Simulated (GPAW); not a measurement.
## A Ca chain with a P atom on top of one atom: transmission at several levels

Wanted: the zero-bias transmission of a Ca chain with a P atom on top of one atom on a ladder of levels, with run times.

Method: GPAW LCAO, PAW setups; Landauer transmission from Green's functions with principal layers (ASE), zero bias, in GPAW 26.7.0.

Report form: the programs' logs are mostly left out.

## (1) The starting structure

The cell holds 12 atoms: 11 Ca and 1 P. Cell: a = 9.000 Å, b = 9.000 Å, c = 42.900 Å, α = 90.0°, β = 90.0°, γ = 90.0°. Regions: left lead, 5 atoms (5 Ca); channel, 2 atoms (1 Ca and 1 P); right lead, 5 atoms (5 Ca). Vacuum lies along a and b. The structure is stacked along c, and the current runs across the ab planes.

## (2) GPAW, dzp

The script solves lead and junction separately, takes H and S in the orbital basis, and joins semi-infinite leads through their self-energies; the dzp basis is the working standard.

File run.py:

```python
import json
import numpy as np
from ase import Atoms
from ase.transport.calculators import TransportCalculator
from gpaw import GPAW, FermiDirac
from gpaw.lcao.tools import get_lcao_hamiltonian
from scipy.linalg import eigh

# The junction with lead layers at both ends, along the third cell vector
device = Atoms(
    ['Ca', 'Ca', 'Ca', 'Ca', 'Ca', 'Ca', 'P', 'Ca', 'Ca', 'Ca', 'Ca', 'Ca'],
    positions=[
        [4.50000, 4.50000, 1.95000],
        [4.50000, 4.50000, 5.85000],
        [4.50000, 4.50000, 9.75000],
        [4.50000, 4.50000, 13.65000],
        [4.50000, 4.50000, 17.55000],
        [4.50000, 4.50000, 21.45000],
        [7.26290, 4.50000, 21.45000],
        [4.50000, 4.50000, 25.35000],
        [4.50000, 4.50000, 29.25000],
        [4.50000, 4.50000, 33.15000],
        [4.50000, 4.50000, 37.05000],
        [4.50000, 4.50000, 40.95000]],
    cell=[[9.0, 0.0, 0.0], [0.0, 9.0, 0.0], [0.0, 0.0, 42.9]],
    pbc=True)

# One principal layer of the lead: the first 3 atoms of the device
lead = Atoms(
    ['Ca', 'Ca', 'Ca'],
    positions=[
        [4.50000, 4.50000, 1.95000],
        [4.50000, 4.50000, 5.85000],
        [4.50000, 4.50000, 9.75000]],
    cell=[[9.0, 0.0, 0.0], [0.0, 9.0, 0.0], [0.0, 0.0, 11.7]],
    pbc=True)

settings = dict(mode='lcao', basis='dzp', xc='PBE', h=0.2,
                occupations=FermiDirac(0.1), maxiter=250,
                mixer=dict(beta=0.1, nmaxold=8, weight=100.0),
                convergence=dict(density=0.0001))
energies = np.arange(-2, 2 + 1e-9, 0.05)
eta = 0.0001
n1, n2 = 1, 1
# k and -k transmit alike, so half of the mesh across the current serves
mesh = [(i, j) for i in range(n1) for j in range(n2) if (i, j) <= (-i % n1, -j % n2)]
weights = np.array([1 if (i, j) == (-i % n1, -j % n2) else 2 for i, j in mesh]) / (n1 * n2)

# [... helper functions left out ...]
fermi_lead = ground_state(lead, (1, 1, 10), 'lead.txt')
fermi_device = ground_state(device, (1, 1, 2), 'device.txt')
# [... loop over the mesh left out, but for ...]
        # Shift the lead onto the potential of the device's first layer
        shift = ((H[:, 0, 0] - H0[:, 0, 0]) / S0[0, 0]).real.mean()
# [...]
kT = 8.617333e-5 * 300
bias = [0.1, 0.2, 0.5, 1.0, 1.5, 2.0]
# [... integrals and printing left out ...]
```

Run with:

```bash
OMP_NUM_THREADS=1 OPENBLAS_NUM_THREADS=1 python run.py
```

The job ended after 22 min (1 thread of AMD EPYC 9R45, shared host; peak memory 1.4 GiB).

## (3) Single-zeta polarised basis

The second zeta is dropped, the polarisation orbitals stay.

run.py, as its differences from that of step 2:

```diff
@@ -37,3 +37,3 @@
 
-settings = dict(mode='lcao', basis='dzp', xc='PBE', h=0.2,
+settings = dict(mode='lcao', basis='szp(dzp)', xc='PBE', h=0.2,
                 occupations=FermiDirac(0.1), maxiter=250,
```

Elapsed: 14 min, on 1 thread; peak memory 1.4 GiB.

## (4) Minimal basis

The minimal basis is the cheapest rung: no second zeta and no polarisation.

run.py, as its differences from that of step 3:

```diff
@@ -37,3 +37,3 @@
 
-settings = dict(mode='lcao', basis='szp(dzp)', xc='PBE', h=0.2,
+settings = dict(mode='lcao', basis='sz(dzp)', xc='PBE', h=0.2,
                 occupations=FermiDirac(0.1), maxiter=250,
```

Elapsed: 9.3 min, on 1 thread; peak memory 1.3 GiB.

The run stopped without converging, so none of its numbers is a property of the system.

## (5) LDA in the dzp basis

Back in the dzp basis, the functional changes from PBE to LDA, to set the spread between functionals beside that between bases.

run.py, as its differences from that of step 4:

```diff
@@ -37,3 +37,3 @@
 
-settings = dict(mode='lcao', basis='sz(dzp)', xc='PBE', h=0.2,
+settings = dict(mode='lcao', basis='dzp', xc='LDA', h=0.2,
                 occupations=FermiDirac(0.1), maxiter=250,
```

Wall time 13 min (1 thread); peak memory 1.4 GiB.

The run stopped without converging, so none of its numbers is a property of the system.

## (6) Density threshold 1e-06, SCF mesh 1×1×1

The Hamiltonian is taken from the last density. The density threshold is one of the tests that end the cycle; the energy must settle too, so a loose value may not be the test that decides. The SCF mesh sets the Fermi level of the repeated cell.

run.py, as its differences from that of step 5:

```diff
@@ -37,6 +37,6 @@
 
-settings = dict(mode='lcao', basis='dzp', xc='LDA', h=0.2,
+settings = dict(mode='lcao', basis='dzp', xc='PBE', h=0.2,
                 occupations=FermiDirac(0.1), maxiter=250,
                 mixer=dict(beta=0.1, nmaxold=8, weight=100.0),
-                convergence=dict(density=0.0001))
+                convergence=dict(density=1e-06))
 energies = np.arange(-2, 2 + 1e-9, 0.05)
@@ -50,3 +50,3 @@
 fermi_lead = ground_state(lead, (1, 1, 10), 'lead.txt')
-fermi_device = ground_state(device, (1, 1, 2), 'device.txt')
+fermi_device = ground_state(device, (1, 1, 1), 'device.txt')
 # [... loop over the mesh left out, but for ...]
```

Run time: 2.7 min. Hardware: 1 thread; peak memory 1.4 GiB.

The run ended with an error.

The program's message: “LinAlgError: Array must not contain infs or NaNs”

## (7) A second varied run

A last run, with other settings again.

run.py, as its differences from that of step 6:

```diff
@@ -38,5 +38,5 @@
 settings = dict(mode='lcao', basis='dzp', xc='PBE', h=0.2,
-                occupations=FermiDirac(0.1), maxiter=250,
+                occupations=FermiDirac(1.0), maxiter=50,
                 mixer=dict(beta=0.1, nmaxold=8, weight=100.0),
-                convergence=dict(density=1e-06))
+                convergence=dict(density=0.0001))
 energies = np.arange(-2, 2 + 1e-9, 0.05)
@@ -50,3 +50,3 @@
 fermi_lead = ground_state(lead, (1, 1, 10), 'lead.txt')
-fermi_device = ground_state(device, (1, 1, 1), 'device.txt')
+fermi_device = ground_state(device, (1, 1, 2), 'device.txt')
 # [... loop over the mesh left out, but for ...]
```

Run time: 3.1 min. Hardware: 1 thread; peak memory 1.4 GiB.

The run stopped without converging, so none of its numbers is a property of the system.

The fault put into the input: a smearing of electronvolts, under a cap of 50 iterations, which ended the run (width = 1.0).

## (8) Results

What this shows: No run of this session gave a sound result, so the opening question stays open. Put into the input on purpose: a smearing of electronvolts, under a cap of 50 iterations, which ended the run.

[Logs are printed without paths, hosts, clocks, repeated set-up lines and the standing remarks that a program may print on its own settings, such as how far it seeks lower states.]

[Hosts, paths, dates, database ids (printed as entryN), source tags and the programs' standing remarks are cut or masked in the printed files.]
